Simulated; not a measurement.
# GaP: polytypes and their gaps

Polytypes differ only in how the bilayers stack. How do gap and energy follow the share h of hexagonal layers?

Calculated with an electronic-structure code, PBEsol, PAW files of the set soft_1, cutoff 600 eV, Fermi–Dirac smearing 0.02 eV, k-mesh 10×10×10, no spin polarisation, no spin-orbit coupling in one row; meshes follow the cell at fixed spacing.

```
polytype       h  atoms  space group  in-plane a (Å)  gap (eV)  lowest empty level  energy above the first row (meV a formula unit)
      3C       0      2        F-43m          3.8459     1.455     off Γ, indirect                                              0.0
      8H    0.25     16       P6_3mc          3.8424     1.439     off Γ, indirect                                              3.0
      6H  0.3333     12       P6_3mc          3.8413     1.408     off Γ, indirect                                              4.1
     15R     0.4     10          R3m          3.8404     1.376     off Γ, indirect                                              5.1
      9R  0.6667      6          R3m          3.8370     1.354     off Γ, indirect                                             10.0
      2H       1      4       P6_3mc          3.8331     1.291                at Γ                                             16.6
```

**Question.** Estimate the gap at h = 0.5, a row left out above.

The gap is fitted as a line in h, over the rows below it, so this extrapolates. Rows of larger h or with the lowest empty level of another kind are set aside; among the rest its place may still shift.

A straight line through the 4 rows: the means are 0.2458 for h and 1.4195 for the gap, Σ(Δx)² = 0.09187 and ΣΔxΔy = −0.01636, so the slope is −0.01636/0.09187 = −0.1781 and the intercept 1.4195 − (−0.1781)(0.2458) = 1.4633.

The line gives 1.374 eV. The run itself gives 1.400 eV, so the estimate misses by 0.026 eV; the fitted rows themselves lie up to 0.020 eV off the law.

With the withheld row included, the lowest energy is at h = 0, and all rows lie within 16.6 meV a formula unit; the meshes differ from cell to cell, so differences of a meV or two aren't resolved. Semilocal functionals give gaps that are too small, and the error differs from valley to valley, so the order of close valleys can be wrong too.

Measured cost of this study's runs, whether or not they are used above (cell relaxation and bands, PBEsol, GaP, cutoff 600 eV), on shared hosts:

| atoms | k-mesh | hardware | wall time |
| --- | --- | --- | --- |
| 2 | 10×10×10 | 4 threads of Arm Neoverse V1 | 6.9 s |
| 16 | 10×10×2 | 4 threads of Arm Neoverse N1 | 8 min |
| 12 | 10×10×2 | 4 threads of Arm Neoverse V2 | 2 min |
| 10 | 10×10×10 | 4 threads of Arm Neoverse V2 | 5.7 min |
| 8 | 10×10×3 | 4 threads of Arm Neoverse V2 | 55 s |
| 6 | 10×10×10 | 4 threads of Arm Neoverse V1 | 1.8 min |
| 4 | 10×10×5 | 4 threads of Arm Neoverse N1 | 35 s |

[Logs are printed without paths, hosts, clocks, repeated set-up lines and the standing remarks that a program may print on its own settings, such as how far it seeks lower states.]
